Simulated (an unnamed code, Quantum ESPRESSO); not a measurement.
# Zr2COF MXene, 1 layer: capacitance across a vacuum gap, part 2 of 5

How does the Fermi level of Zr2COF MXene, 1 layer move as charge is added against a counter-electrode?

Quantum ESPRESSO 7.5; plane-wave DFT, LDA, GBRV ultrasoft pseudopotentials; geometry by the unnamed code with PAW datasets.

So far: Set-up; Relaxation with the unnamed code.

## (3) Ground state: charge -0.0281 e

ESM with bc3 puts vacuum below and a metal electrode at the cell's upper end, z = c/2, which holds the counter charge and sets the zero of potential. tot_charge counts missing electrons, so a negative value adds electrons. The energies and forces that the log prints for charged cells are not used here.

Level of this step: plane-wave DFT, LDA, GBRV ultrasoft pseudopotentials (Quantum ESPRESSO 7.5).

q0.in reads:

```
&control
  prefix = 'q0'
  outdir = './out'
  pseudo_dir = './pseudo'
  calculation = 'scf'
  tprnfor = .true.
/
&system
  ibrav = 0
  nat = 5
  ntyp = 4
  ecutwfc = 40
  ecutrho = 200
  occupations = 'smearing'
  smearing = 'fd'
  degauss = 0.004
  assume_isolated = 'esm'
  esm_bc = 'bc3'
  tot_charge = -0.0281
/
&electrons
  conv_thr = 1e-08
  mixing_beta = 0.4
  electron_maxstep = 120
  mixing_mode = 'local-TF'
/
ATOMIC_SPECIES
  F   18.9984  f_lda_v1.4.uspp.F.UPF
  Zr  91.2240  zr_lda_v1.uspp.F.UPF
  C   12.0110  c_lda_v1.2.uspp.F.UPF
  O   15.9990  o_lda_v1.2.uspp.F.UPF
CELL_PARAMETERS angstrom
  3.29175709555621 0.00000000000000 0.00000000000000
  -1.64587854777810 2.85074526783935 0.00000000000000
  0.00000000000000 0.00000000000000 20.77181459960000
ATOMIC_POSITIONS crystal
  F   0.333333333333 0.666666666667 0.025457312639
  Zr  0.666666666667 0.333333333333 0.089070587884
  C   0.000000000000 0.000000000000 0.148355958349
  Zr  0.333333333333 0.666666666667 0.217300352303
  O   0.666666666667 0.333333333333 0.263395641022
K_POINTS automatic
  24 24 1 0 0 0
```

Command:

```bash
$ OMP_NUM_THREADS=1 mpirun -n 4 pw.x -nk 4 -in q0.in > q0.out
```

The log of the run:

```text
Program PWSCF v.7.5 starts
[citation notice left out]

     Parallel version (MPI & OpenMP), running on       4 processor cores
     Number of MPI processes:                 4
     Threads/MPI process:                     1

     MPI processes distributed on     1 nodes
[...]
Current dimensions of program PWSCF are:
     Max number of different atomic species (ntypx) = 10
     Max number of k-points (npk) =  40000
     Max angular momentum in pseudopotentials (lmaxx) =  4
     Message from routine setup:
     using ibrav=0 with symmetry is DISCOURAGED, use correct ibrav instead

     K-points division:     npool     =       4
     Subspace diagonalization in iterative solution of the eigenvalue problem:
     a serial algorithm will be used

     G-vector sticks info
     --------------------
     sticks:   dense  smooth     PW     G-vecs:    dense   smooth      PW
     Sum         535     433    121                62547    45051    7503

     Using Slab Decomposition

     bravais-lattice index     =            0
     lattice parameter (alat)  =       6.2205  a.u.
     unit-cell volume          =    1315.3982 (a.u.)^3
     number of atoms/cell      =            5
     number of atomic types    =            4
     number of electrons       =        41.03
     number of Kohn-Sham states=           25
     kinetic-energy cutoff     =      40.0000  Ry
     charge density cutoff     =     200.0000  Ry
     scf convergence threshold =      1.0E-08
     mixing beta               =       0.4000
     number of iterations used =            8  local-TF  mixing
     Exchange-correlation= SLA  PZ   NOGX NOGC
                           (   1   1   0   0   0   0   0)

     Effective Screening Medium Method
     =================================
     Boundary Conditions: Vacuum-Slab-Metal
     total charge in unit cell        =  -0.0281
     grid points for fit at edges     =        4

     celldm(1)=   6.220519  celldm(2)=   0.000000  celldm(3)=   0.000000
     celldm(4)=   0.000000  celldm(5)=   0.000000  celldm(6)=   0.000000

     crystal axes: (cart. coord. in units of alat)
               a(1) = (   1.000000   0.000000   0.000000 )
               a(2) = (  -0.500000   0.866025   0.000000 )
               a(3) = (   0.000000   0.000000   6.310251 )

     reciprocal axes: (cart. coord. in units 2 pi/alat)
               b(1) = (  1.000000  0.577350 -0.000000 )
               b(2) = (  0.000000  1.154701  0.000000 )
               b(3) = (  0.000000 -0.000000  0.158472 )

     PseudoPot. # 1 for F  read from file:
     ./pseudo/f_lda_v1.4.uspp.F.UPF
     Pseudo is Ultrasoft, Zval =  7.0
     Generated by new atomic code, or converted to UPF format
     Using radial grid of  799 points,  4 beta functions with:
                l(1) =   0
                l(2) =   0
                l(3) =   1
                l(4) =   1
     Q(r) pseudized with  8 coefficients,  rinner =    0.950   0.950   0.950

     PseudoPot. # 2 for Zr read from file:
     ./pseudo/zr_lda_v1.uspp.F.UPF
     Pseudo is Ultrasoft + core correction, Zval = 12.0
     Generated by new atomic code, or converted to UPF format
     Using radial grid of  887 points,  6 beta functions with:
                l(1) =   0
                l(2) =   0
                l(3) =   1
                l(4) =   1
                l(5) =   2
                l(6) =   2
     Q(r) pseudized with  6 coefficients,  rinner =    1.200   1.200   1.200
                                                       1.200   1.200

     PseudoPot. # 3 for C  read from file:
     ./pseudo/c_lda_v1.2.uspp.F.UPF
     Pseudo is Ultrasoft + core correction, Zval =  4.0
     Generated by new atomic code, or converted to UPF format
     Using radial grid of  721 points,  4 beta functions with:
                l(1) =   0
                l(2) =   0
                l(3) =   1
                l(4) =   1
     Q(r) pseudized with  8 coefficients,  rinner =    1.100   1.100   1.100

     PseudoPot. # 4 for O  read from file:
     ./pseudo/o_lda_v1.2.uspp.F.UPF
     Pseudo is Ultrasoft + core correction, Zval =  6.0
     Generated by new atomic code, or converted to UPF format
     Using radial grid of  737 points,  5 beta functions with:
                l(1) =   0
                l(2) =   0
                l(3) =   1
                l(4) =   1
                l(5) =   2
     Q(r) pseudized with  8 coefficients,  rinner =    0.900   0.900   0.900
                                                       0.900   0.900

     atomic species   valence    mass     pseudopotential
     F                 7.00    18.99840     F ( 1.00)
     Zr               12.00    91.22400     Zr( 1.00)
     C                 4.00    12.01100     C ( 1.00)
     O                 6.00    15.99900     O ( 1.00)

      6 Sym. Ops. (no inversion) found

   Cartesian axes

     site n.     atom                  positions (alat units)
         1        F      tau(   1) = (  -0.0000000   0.5773503   0.1606420  )
         2        Zr     tau(   2) = (   0.5000000   0.2886751   0.5620578  )
         3        C      tau(   3) = (   0.0000000   0.0000000   0.9361634  )
         4        Zr     tau(   4) = (  -0.0000000   0.5773503   1.3712198  )
         5        O      tau(   5) = (   0.5000000   0.2886751   1.6620927  )

     number of k points=    61  Fermi-Dirac smearing, width (Ry)=  0.0040
                       cart. coord. in units 2pi/alat
        k(    1) = (   0.0000000   0.0000000   0.0000000), wk =   0.0034722
        k(    2) = (   0.0000000   0.0481125   0.0000000), wk =   0.0208333
        k(    3) = (   0.0000000   0.0962250   0.0000000), wk =   0.0208333
        k(    4) = (   0.0000000   0.1443376   0.0000000), wk =   0.0208333
        k(    5) = (   0.0000000   0.1924501   0.0000000), wk =   0.0208333
        k(    6) = (   0.0000000   0.2405626   0.0000000), wk =   0.0208333
        k(    7) = (   0.0000000   0.2886751   0.0000000), wk =   0.0208333
        k(    8) = (   0.0000000   0.3367877   0.0000000), wk =   0.0208333
        k(    9) = (   0.0000000   0.3849002   0.0000000), wk =   0.0208333
        k(   10) = (   0.0000000   0.4330127   0.0000000), wk =   0.0208333
[...]
k(   61) = (   0.3333333   0.5773503   0.0000000), wk =   0.0069444

     Dense  grid:    62547 G-vectors     FFT dimensions: (  30,  30, 180)

     Smooth grid:    45051 G-vectors     FFT dimensions: (  25,  25, 160)

     Initial potential from superposition of free atoms

[...]
c_bands:  1 eigenvalues not converged
     c_bands:  1 eigenvalues not converged
     c_bands:  1 eigenvalues not converged
     c_bands:  2 eigenvalues not converged
     c_bands:  2 eigenvalues not converged
     c_bands:  3 eigenvalues not converged
[...]
negative rho (up, down):  1.227E-01 0.000E+00

[...]
total energy              =    -291.49668208 Ry
     estimated scf accuracy    <       0.04425470 Ry

     iteration #  9     ecut=    40.00 Ry     beta= 0.40
[...]
c_bands:  1 eigenvalues not converged
     c_bands:  1 eigenvalues not converged
     c_bands:  1 eigenvalues not converged
[...]
negative rho (up, down):  1.232E-01 0.000E+00

[...]
total energy              =    -291.48356507 Ry
     estimated scf accuracy    <       0.02649017 Ry

     iteration # 10     ecut=    40.00 Ry     beta= 0.40
[...]
negative rho (up, down):  1.247E-01 0.000E+00

[...]
total energy              =    -291.51432278 Ry
     estimated scf accuracy    <       0.08099349 Ry

     iteration # 11     ecut=    40.00 Ry     beta= 0.40
[...]
negative rho (up, down):  1.233E-01 0.000E+00

[...]
total energy              =    -291.51071198 Ry
     estimated scf accuracy    <       0.14292429 Ry

     iteration # 12     ecut=    40.00 Ry     beta= 0.40
[...]
negative rho (up, down):  1.228E-01 0.000E+00

[...]
total energy              =    -291.49319852 Ry
     estimated scf accuracy    <       0.11723516 Ry

     iteration # 13     ecut=    40.00 Ry     beta= 0.40
[...]
negative rho (up, down):  1.235E-01 0.000E+00

[...]
total energy              =    -291.49680566 Ry
     estimated scf accuracy    <       0.06654626 Ry

     iteration # 14     ecut=    40.00 Ry     beta= 0.40
[...]
negative rho (up, down):  1.230E-01 0.000E+00

[...]
total energy              =    -291.48735943 Ry
     estimated scf accuracy    <       0.06619546 Ry

[...]
iteration # 31     ecut=    40.00 Ry     beta= 0.40
[...]
c_bands:  1 eigenvalues not converged
[...]
negative rho (up, down):  1.230E-01 0.000E+00

[...]
total energy              =    -291.48726060 Ry
     estimated scf accuracy    <       0.00000236 Ry

     iteration # 32     ecut=    40.00 Ry     beta= 0.40
[...]
c_bands:  1 eigenvalues not converged
[...]
negative rho (up, down):  1.230E-01 0.000E+00

[...]
total energy              =    -291.48732547 Ry
     estimated scf accuracy    <       0.00000113 Ry

     iteration # 33     ecut=    40.00 Ry     beta= 0.40
[...]
negative rho (up, down):  1.230E-01 0.000E+00

[...]
total energy              =    -291.48725186 Ry
     estimated scf accuracy    <       0.00000032 Ry

     iteration # 34     ecut=    40.00 Ry     beta= 0.40
[...]
c_bands:  1 eigenvalues not converged
[...]
negative rho (up, down):  1.230E-01 0.000E+00

[...]
total energy              =    -291.48721231 Ry
     estimated scf accuracy    <       0.00000023 Ry

     iteration # 35     ecut=    40.00 Ry     beta= 0.40
[...]
c_bands:  1 eigenvalues not converged
[...]
negative rho (up, down):  1.230E-01 0.000E+00

[...]
total energy              =    -291.48722168 Ry
     estimated scf accuracy    <       0.00000015 Ry

     iteration # 36     ecut=    40.00 Ry     beta= 0.40
[...]
negative rho (up, down):  1.230E-01 0.000E+00

[...]
total energy              =    -291.48722389 Ry
     estimated scf accuracy    <       0.00000005 Ry

     iteration # 37     ecut=    40.00 Ry     beta= 0.40
[...]
negative rho (up, down):  1.230E-01 0.000E+00

[...]
total energy              =    -291.48721505 Ry
     estimated scf accuracy    <       0.00000001 Ry

     iteration # 38     ecut=    40.00 Ry     beta= 0.40
[...]
negative rho (up, down):  1.230E-01 0.000E+00

[...]
End of self-consistent calculation

          k = 0.0000 0.0000 0.0000 (  5647 PWs)   bands (ev):

   -52.7007 -52.3568 -31.2693 -30.5760 -30.5238 -30.5238 -30.1634 -30.1634
   -28.1794 -21.3840 -13.8718 -10.7484 -10.4939 -10.4939  -8.6239  -8.3679
    -8.3679  -6.3229  -5.3020  -5.3020  -2.4815  -2.4815  -2.2410  -1.1679
    -0.7147

          k = 0.0000 0.0481 0.0000 (  5637 PWs)   bands (ev):

   -52.6994 -52.3555 -31.2639 -30.5965 -30.5267 -30.5191 -30.1791 -30.1662
   -28.1755 -21.3740 -13.8644 -10.7581 -10.4930 -10.4893  -8.6043  -8.3767
    -8.3529  -6.3002  -5.3696  -5.3186  -2.5675  -2.4559  -2.1805  -1.2091
    -0.6708

          k = 0.0000 0.0962 0.0000 (  5635 PWs)   bands (ev):

   -52.6953 -52.3514 -31.2483 -30.6490 -30.5353 -30.5126 -30.2238 -30.1745
   -28.1650 -21.3455 -13.8421 -10.7801 -10.4906 -10.4819  -8.5541  -8.3911
    -8.3094  -6.2504  -5.5464  -5.3648  -2.7321  -2.3777  -2.1061  -1.2517
    -0.5325

          k = 0.0000 0.1443 0.0000 (  5625 PWs)   bands (ev):

   -52.6888 -52.3449 -31.2243 -30.7247 -30.5488 -30.5110 -30.2893 -30.1875
   -28.1507 -21.3030 -13.8056 -10.8023 -10.4879 -10.4818  -8.5161  -8.3626
    -8.2422  -6.2343  -5.7544  -5.4302  -2.9238  -2.2448  -2.0762  -1.2204
    -0.4391

          k = 0.0000 0.1925 0.0000 (  5601 PWs)   bands (ev):

   -52.6803 -52.3365 -31.1962 -30.8145 -30.5664 -30.5257 -30.3575 -30.2045
   -28.1361 -21.2523 -13.7551 -10.8181 -10.4938 -10.4863  -8.5283  -8.2548
    -8.1587  -6.3522  -5.8744  -5.5010  -3.1254  -2.0579  -2.0549  -1.1233
    -0.3473

          k = 0.0000 0.2406 0.0000 (  5609 PWs)   bands (ev):

   -52.6704 -52.3267 -31.1746 -30.9023 -30.5868 -30.5797 -30.3975 -30.2242
   -28.1243 -21.2000 -13.6909 -10.8288 -10.5167 -10.4872  -8.5646  -8.1063
    -8.0687  -6.5689  -5.9215  -5.5638  -3.3179  -1.9932  -1.8089  -1.0125
    -0.2061

[...]
the Fermi energy is    -3.2016 ev

!    total energy              =    -291.48722128 Ry
     estimated scf accuracy    <          8.5E-09 Ry
     smearing contrib. (-TS)   =      -0.00119609 Ry
     internal energy E=F+TS    =    -291.48602519 Ry

     The total energy is F=E-TS. E is the sum of the following terms:
     one-electron contribution =  -15075.49063159 Ry
     hartree contribution      =    7535.40573287 Ry
     xc contribution           =     -55.42837000 Ry
     ewald contribution        =    7304.02724354 Ry

     convergence has been achieved in  38 iterations

     negative rho (up, down):  1.230E-01 0.000E+00

     Forces acting on atoms (cartesian axes, Ry/au):

     atom    1 type  1   force =     0.00000000    0.00000000    0.02507162
     atom    2 type  2   force =     0.00000000    0.00000000   -0.00173700
     atom    3 type  3   force =     0.00000000    0.00000000    0.00156067
     atom    4 type  2   force =     0.00000000   -0.00000000   -0.00969840
     atom    5 type  4   force =     0.00000000    0.00000000   -0.01488588

     Total force =     0.030817     Total SCF correction =     0.000581

[...]
=------------------------------------------------------------------------------=
   JOB DONE.
=------------------------------------------------------------------------------=
[...]
```

Numbers from this step:

| Property | Result |
| --- | --- |
| Fermi energy | -3.202 eV |
| vacuum line at the lower end of the cell, over the Fermi level | 4.072 eV |
| slope of the potential above | -0.5408 eV/Å |
| vacuum line at the upper end of the cell, over the Fermi level | 3.202 eV |

Electrostatic potential energy of an electron; zero at the Fermi level. Table of potential energy, planar mean by z:

z (Å), potential energy, planar mean (eV) and a bar from the least value:
```
    -10.0        4.1 #############################
     -9.5        4.1 #############################
     -9.0        4.1 #############################
     -8.5        4.1 #############################
     -8.0        4.1 #############################
     -7.5        4.1 #############################
     -7.0        4.1 #############################
     -6.5        4.1 #############################
     -6.0        4.1 #############################
     -5.5        4.1 #############################
     -5.0        4.1 #############################
     -4.5        4.1 #############################
     -4.0        4.1 #############################
     -3.5        4.1 #############################
     -3.0        4.1 #############################
     -2.5        4.1 #############################
     -2.0        4.1 #############################
     -1.5        4.1 #############################
     -1.0        4.0 #############################
     -0.5        3.7 #############################
      0.0        1.3 ##########################
      0.5       -6.6 ###################
      1.0       -6.8 ###################
      1.5      -19.6 ######
      2.0      -24.5 #
      2.5      -10.0 ###############
      3.0       -8.4 #################
      3.5       -5.2 ####################
      4.0      -12.9 #############
      4.5      -25.8 
      5.0      -15.9 ##########
      5.5       -8.9 ################
      6.0        1.4 ###########################
      6.5        4.6 ##############################
      7.0        4.9 ##############################
      7.5        4.7 ##############################
      8.0        4.5 ##############################
      8.5        4.2 #############################
      9.0        4.0 #############################
      9.5        3.7 #############################
     10.0        3.4 #############################
```

The run needed 38 iterations to bring the estimated error under 1e-08 Ry.

Inside the slab this potential holds the local part of the pseudopotentials, which can be repulsive at the nuclei; only its value in the vacuum has a meaning of its own.

Gauss's law asks for a slope of 180.95 q/A = -0.542 eV/Å in the gap; the run gives -0.541.

[end of part 2 of 5]

[Logs are printed without paths, hosts, clocks, repeated set-up lines and the standing remarks that a program may print on its own settings, such as how far it seeks lower states.]

[Hosts, paths, dates, database ids (printed as entryN), source tags and the programs' standing remarks are cut or masked in the printed files.]

[Maps of the electrostatic potential energy from the unnamed code leave out the sawtooth potential of an applied field or a dipole correction, so their vacuum need not be flat; planar profiles and work functions include it.]
